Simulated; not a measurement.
# What ZrPbO3 in Imma, a phase reached by a soft mode distorts into, part 3 of 3

Wanted: the energy along a soft mode of ZrPbO3 in Imma, a phase reached by a soft mode and the structure at the end.

DFT PBEsol, scalar-relativistic, plane waves, PAW; PAW set soft_1.

So far. Step 5 (Energy along the mode, all amplitudes (two of the runs …): The lowest of the steps tried is at 0.22 Å, 1.88 meV/atom below the parent; the bottom of the well need not coincide with a step. Step 7 (The new phase in its own primitive cell): The largest force component left is 0.20 meV/Å and the pressure is 0.001 GPa, within the tolerances set. The cell now holds 14.21 Å³/atom.

The structure was built from a prototype and need not be the compound's stable phase.

### Step 8. Modes of the new phase

A relaxed structure may still be a saddle point, so its zone-centre modes are computed. The response to a homogeneous field gives the Born charges and the dielectric tensor.

Input file input.yaml:

```yaml
crystal:
  lattice:
    - [-4.0901801574, 2.9411361106, 2.952927146]
    - [4.0901801574, -2.9411361106, 2.952927146]
    - [4.0901801574, 2.9411361106, -2.952927146]
  atoms:
    - { symbol: Pb, position: [0.0483647358, 0.7897425304, 0.7586222054] }
    - { symbol: Pb, position: [0.031120325, 0.2897425304, 0.2413777946] }
    - { symbol: Zr, position: [0.4960026709, 0.9960026709, 0.5] }
    - { symbol: Zr, position: [0.4960026709, 0.4960026709, 0.0] }
    - { symbol: O, position: [0.390956499, 0.1995555272, 0.6914009718] }
    - { symbol: O, position: [0.5081545554, 0.6995555272, 0.3085990282] }
    - { symbol: O, position: [0.9777710287, 0.2501037168, 0.7944780887] }
    - { symbol: O, position: [0.9777710287, 0.68329294, 0.2276673119] }
    - { symbol: O, position: [0.4556256281, 0.18329294, 0.2055219113] }
    - { symbol: O, position: [0.4556256281, 0.7501037168, 0.7723326881] }
kpoints:
  mp_grid: { grid: [6, 6, 6] }
hamiltonian:
  xc: pbesol
  pseudopotentials: { kind: paw, paw: { folder: soft_1 }, xc_functional: pbe }
scf:
  occupations: { method: fixed }
output:
  eigenvalues: true
phonons:
  method: dfpt
  dielectric: true
  rigid_motions: translations
```

Started as:

```
dft run input.yaml --threads 8 --pin off --max-ram 16384MiB --backend cpu --events-out ev --progress --plain --runs-dir out
```

Numbers of over 12 decimals in the logs are rounded to 6 here.

Log:

```text
[...]
Crystal: 10 atoms, lattice volume = 142.092 Å³
Basis set: ecut = 420 eV, 2737 PW (Γ), exchange–correlation on 80×80×80 points (8 copies of the dense FFT grid, shifted against one another)
Bands: 54, of which v1, the nominal top of the filled ones, is band 44 counted from 1 (43 counted from 0)
Symmetry: 4 space group operations
k-points: 112 of 216 (irreducible under 1 space group operation, time reversal used)
[...]
SCF iter   1: F=—  HF=-35148.547791 eV  |F-HF|=—  |Δ(HF+E_count)|=         —  Δρ=5.12e-2  dr2=5.98e0  ethr=3.10e-3  ⟨swp⟩=5.0  Hψ=19787  notcnv=0  defer=764
[...]
SCF iter  11: F=-35146.679504 eV  HF=-35146.679504 eV  |F-HF|=7.28e-12  |Δ(HF+E_count)|=  2.91e-10  Δρ=1.70e-7  dr2=4.58e-11  ethr=1.00e-12  ⟨swp⟩=15.2  Hψ=41511  notcnv=0
SCF 1 converged in 11 iterations: F = -35146.679504 eV  dr2 = 4.58e-11
[...]
NSCF: frozen V_eff on 5 k-points
[...]
Bands: 45, of which v1, the nominal top of the filled ones, is band 44 counted from 1 (43 counted from 0)
k-points: 45 of 216 (time reversal used)
[...]
Eigensolver: Dense (45 Hₖ)
SCF iter   1: F=—  HF=-35146.525811 eV  |F-HF|=—  |Δ(HF+E_count)|=         —  Δρ=5.05e-4  dr2=9.05e-5  ethr=1.00e-1
[...]
SCF iter   5: F=-35146.525930 eV  HF=-35146.525930 eV  |F-HF|=6.52e-9  |Δ(HF+E_count)|=   1.29e-7  Δρ=3.69e-6  dr2=1.67e-8  ethr=2.00e-10
SCF 1 converged in 5 iterations: F = -35146.525930 eV  dr2 = 1.67e-8
[...]
SCF converged after 11 iterations
Free energy (F): -35146.679504 eV
[...]
Internal energy: -35146.679504 eV  (E = F + TS)
E sigma→0 (E₀):  -35146.679504 eV
Fermi energy:    9.915014 eV
[...]
--- Band table (eV; the first three rows and the last of 112) ---
  k-point 0: bands = [... 40 lower, 9.0054, 9.1874, 9.3666, 9.4070, 13.2873, 13.5627, 13.7403, 15.7794, ... 6 higher]
  k-point 1: bands = [... 40 lower, 8.8595, 9.0873, 9.2811, 9.4502, 13.5152, 13.6267, 13.8432, 15.1222, ... 6 higher]
  k-point 2: bands = [... 40 lower, 8.7530, 8.9094, 9.0702, 9.4140, 13.6063, 13.7722, 14.2214, 14.4149, ... 6 higher]
  k-point 111: bands = [... 40 lower, 8.8422, 9.0168, 9.3162, 9.9150, 12.6251, 13.6955, 14.4553, 14.6133, ... 6 higher]
[...]
ASR residual: 4.272e-5 → 0.000e0 eV/Å²; symmetrization residual: 3.367e-6 eV/Å²
[...]
ε∞ (high-frequency dielectric tensor):
        6.302561    -0.000000    -0.000000
       -0.000000     6.349851     0.000000
       -0.000000     0.000000     6.082370
[...]
Born effective charges Z* (e; rows j = field, columns β = displacement):
    site 0:
         3.49782   -0.00000   -0.00000
        -0.00000    3.52698    0.12197
        -0.00000    0.09716    3.33800
    site 1:
         3.49782   -0.00000   -0.00000
        -0.00000    3.52698   -0.12197
        -0.00000   -0.09716    3.33800
    site 2:
         5.85933    0.30515   -0.00000
         0.28347    5.99959   -0.00000
        -0.00000   -0.00000    5.57999
    site 3:
         5.85933   -0.30515   -0.00000
        -0.28347    5.99959   -0.00000
        -0.00000    0.00000    5.57999
    site 4:
        -4.50378    0.00000    0.00000
         0.00000   -2.27041    0.32644
         0.00000    0.25037   -2.47516
    site 5:
        -4.50378    0.00000    0.00000
         0.00000   -2.27041   -0.32644
         0.00000   -0.25037   -2.47516
    site 6:
        -2.42669   -0.34884    0.04735
        -0.38085   -3.62808   -1.15246
        -0.02824   -1.13496   -3.22141
    site 7:
        -2.42669    0.34884   -0.04735
         0.38085   -3.62808   -1.15246
         0.02824   -1.13496   -3.22141
    site 8:
        -2.42669   -0.34884   -0.04735
        -0.38085   -3.62808    1.15246
         0.02824    1.13496   -3.22141
    site 9:
        -2.42669    0.34884    0.04735
         0.38085   -3.62808    1.15246
        -0.02824    1.13496   -3.22141
  Z* charge neutrality: 1.880e-2 e pre-enforcement
[...]
optical modes at Γ without the LO–TO term, one row a degenerate level:
      ω (cm⁻¹)  modes    IR ((D/Å)²/amu)
        -36.28      1            14.9399
         52.42      1             4.7226
         55.68      1             0.0000
         60.28      1             1.0881
        102.56      1            12.4156
        103.79      1            10.9839
        138.81      1             1.0234
[...]
optical modes at Γ + LO–TO along q̂ = [1.0000, 0.0000, 0.0000]:
      ω (cm⁻¹)  modes    IR ((D/Å)²/amu)
[...]
optical modes at Γ + LO–TO along q̂ = [0.0000, 1.0000, 0.0000]:
      ω (cm⁻¹)  modes    IR ((D/Å)²/amu)
[...]
optical modes at Γ + LO–TO along q̂ = [0.0000, 0.0000, 1.0000]:
      ω (cm⁻¹)  modes    IR ((D/Å)²/amu)
[...]
270.00      1             0.0000
        293.32      1             4.7008
        317.45      1             0.0000
        326.83      1             0.0823
        353.36      1             0.3641
        396.94      1            16.4982
        491.41      1            36.7025
        491.82      1            41.8402
        535.79      1             0.0000
        545.47      1             0.3417
        640.56      1            86.1645
        771.25      1             0.0000
```

Run time: 4.2 min. Hardware: 8 threads of Arm Neoverse V2, shared host; peak memory 3.8 GiB.

This step gave:

* sum-rule residual before enforcement: 4.27e-5 eV/Å²
* miss of the charge sum rule: 0.01880 e
* estimated error of the dielectric tensor: 0.02655
* estimated error of the Born charges: 0.02887 e
* point group: mm2
* highest optical mode at the zone centre (no LO-TO term): 771.2 cm⁻¹
* lowest optical zone-centre mode: -36.28 cm⁻¹
* mean high-frequency dielectric constant: 6.245
* largest Born charge (third of the trace): 5.813 e
* top of the zone-centre spectrum with the field: 771.2 cm⁻¹

Without the LO-TO term. Patterns of degenerate modes are one choice out of their space. Modes at Γ, with each element's share of the kinetic energy (negative means imaginary):

```tsv
mode	frequency (cm⁻¹)	symmetry	Pb %	Zr %	O %
1	-36.3	B1	22	9	69
2	0.0	acoustic	60	26	14
3	0.0	acoustic	60	26	14
4	0.0	acoustic	60	26	14
5	52.4	B2	74	6	21
6	55.7	A2	94	2	3
7	60.3	A1	95	0	5
8	102.6	B2	50	22	28
9	103.8	A1	35	21	43
10	138.8	B1	17	25	58
11	147.2	B2	12	1	87
12	174.1	A1	9	29	62
13	197.7	B1	0	38	61
14	206.0	B2	2	48	50
15	223.5	A2	3	0	97
16	234.0	B2	1	6	94
17	248.7	A1	0	19	80
18	259.8	A1	0	0	99
19	265.0	B1	1	91	8
20	270.0	A2	2	95	3
21	293.3	B2	2	87	10
22	317.4	A2	0	0	99
23	327.5	A1	1	0	99
24	353.4	B2	0	0	100
25	491.4	B1	0	3	97
26	491.8	B2	0	3	97
27	509.2	A1	0	3	97
28	535.8	A2	0	3	97
29	545.5	B1	0	6	94
30	771.2	A2	0	0	100
```

Displacements in mode 1 (-36.3 cm⁻¹), the largest set to 1:
```
Pb1  0.35  0.00  0.00
Pb2  0.35  0.00  0.00
Zr3 -0.34  0.03  0.00
Zr4 -0.34 -0.03  0.00
O5  -0.57  0.00  0.00
O6  -0.57  0.00  0.00
O7  -1.00  0.80 -0.79
O8  -1.00 -0.80  0.79
O9  -1.00  0.80  0.79
O10 -1.00 -0.80 -0.79
```

Displacements in mode 25 (491.4 cm⁻¹), the largest set to 1:
```
Pb1  0.00  0.00  0.00
Pb2  0.00  0.00  0.00
Zr3 -0.08  0.00  0.00
Zr4 -0.08  0.00  0.00
O5   1.00  0.00  0.00
O6   1.00  0.00  0.00
O7  -0.24  0.02  0.05
O8  -0.24 -0.02 -0.05
O9  -0.24  0.02 -0.05
O10 -0.24 -0.02  0.05
```

Optical modes at the zone centre, without and with the macroscopic field of the longitudinal modes; each column is sorted by frequency, so a row need not hold one and the same mode. Modes with and without the field, by row:

```tsv
rank among optical modes	no field (cm⁻¹)	q along (1, 0, 0) (cm⁻¹)	q along (0, 1, 0) (cm⁻¹)	q along (0, 0, 1) (cm⁻¹)
1	-36.3	52.4	-36.3	-36.3
2	52.4	55.7	55.7	52.4
3	55.7	60.3	60.3	55.7
4	60.3	70.5	62.7	62.9
5	102.6	102.6	103.8	102.6
6	103.8	103.8	125	126.7
7	138.8	140.1	138.8	138.8
8	147.2	147.2	147.7	147.2
9	174.1	174.1	174.1	183.8
10	197.7	206	197.7	197.7
11	206	223.5	223.5	206
12	223.5	234	232.9	223.5
13	234	248.7	248.7	234
14	248.7	259.8	259.8	259.3
15	259.8	261.9	265	265
16	265	270	270	270
17	270	293.3	285.3	293.3
18	293.3	317.4	317.4	317.4
19	317.4	327.5	327.5	326.8
20	327.5	353.4	350.9	353.4
21	353.4	366.6	373.2	396.9
22	491.4	491.8	491.4	491.4
23	491.8	509.2	509.2	491.8
24	509.2	535.8	535.8	535.8
25	535.8	544.9	545.5	545.5
26	545.5	641.6	656.2	640.6
27	771.2	771.2	771.2	771.2
```

Born charge (rows field, columns displacement) (e), principal values of the symmetric part by kind of site:

```tsv
atom	atoms with these values	low	middle	high	mean
Pb1	2	3.29	3.50	3.58	3.45
Zr3	2	5.58	5.63	6.23	5.81
O5	2	-4.50	-2.68	-2.07	-3.08
O7	4	-4.62	-2.58	-2.08	-3.09
```

In full for Zr3:

```
5.86 0.31 0.00
0.28 6.00 0.00
0.00 0.00 5.58
```

High-frequency dielectric tensor:

```
6.30 0.00 0.00
0.00 6.35 0.00
0.00 0.00 6.08
```

Transverse modes; imaginary modes are left out. Lines of the infrared spectrum (strongest = 100):

```tsv
position (cm⁻¹)	relative intensity
52	8.2
56	0.0
60	1.9
103	22
104	19
139	1.8
147	0.5
174	12
198	100
206	94
224	0.0
234	3.4
249	89
260	4.6
265	4.5
270	0.0
293	8.1
318	0.0
328	0.6
353	0.6
491	64
492	72
509	53
536	0.0
546	0.6
771	0.0
```

Before it was imposed, the acoustic sum rule was missed by 4.3e-5 eV/Å² and the charge sum rule by 0.019 e. Small misses are needed for a sound result but don't prove that mesh and cutoff are converged. The lowest optical mode is imaginary, 36.3i cm⁻¹, so the energy falls along it.

### Step 9. The phases reached

The phases reached along the modes that were followed are set side by side.

Energies are those of the first relaxation, on the mesh of the frozen mode; space group, volume and gap are those of the last relaxation. Phases, by row:

```tsv
mode frozen in	space group	energy from parent (meV/atom)	volume (Å³/atom)	gap on mesh (eV)	lowest zone-centre optical mode (cm⁻¹)	largest shift (Å)
parent	Imma	0	13.95	2.052	–	–
q = (0, 0, 0), 58i cm⁻¹	Ima2	-7.29	14.21	2.71	-36.3	0.335
```

### Step 10. Results

| Item | Value |
| --- | --- |
| unstable mode of the parent | q = (0, 0, 0), 58i cm⁻¹ |
| depth at the lowest point sampled | 1.88 meV/atom |
| largest atomic shift at that point | 0.22 Å |
| space group reached (within 0.01 Å) | Ima2 |
| energy gained over the parent (first relaxation, on the mesh of the frozen mode) | 7.29 meV/atom |
| volume per atom, phase reached | 14.2 Å³ |
| gap on the k-mesh, phase reached | 2.71 eV |
| lowest optical zone-centre mode, phase reached | -36.3 cm⁻¹ |
| highest optical mode at the zone centre (no LO-TO term), phase reached | 771 cm⁻¹ |

**Reading.** Along this mode the structure falls into Ima2, 7.29 meV/atom below the parent. At the parent's cell the well is 1.883 meV/atom deep on the steps tried, with its lowest point at a shift of 0.22 Å. Relaxing atoms and cell changes the gain by +5.41 meV/atom against the lowest step (energies at zero smearing). Most of the total comes from this relaxation. The new phase still has an imaginary mode at the zone centre of its cell, so it is a saddle point on the way to a lower structure. Each path keeps the symmetry of its pattern, so a lower phase may lie along a pattern not tried. Spin-orbit coupling is left out, which can matter for the heavy elements here. The PAW files were made for PBE and serve the other functionals too. The starting cell was built on a prototype and not taken from a measurement, so the phase need not exist.

[Logs are printed without paths, hosts, clocks, repeated set-up lines and the standing remarks that a program may print on its own settings, such as how far it seeks lower states.]

[Hosts, paths, dates, database ids (printed as entryN), source tags and the programs' standing remarks are cut or masked in the printed files.]
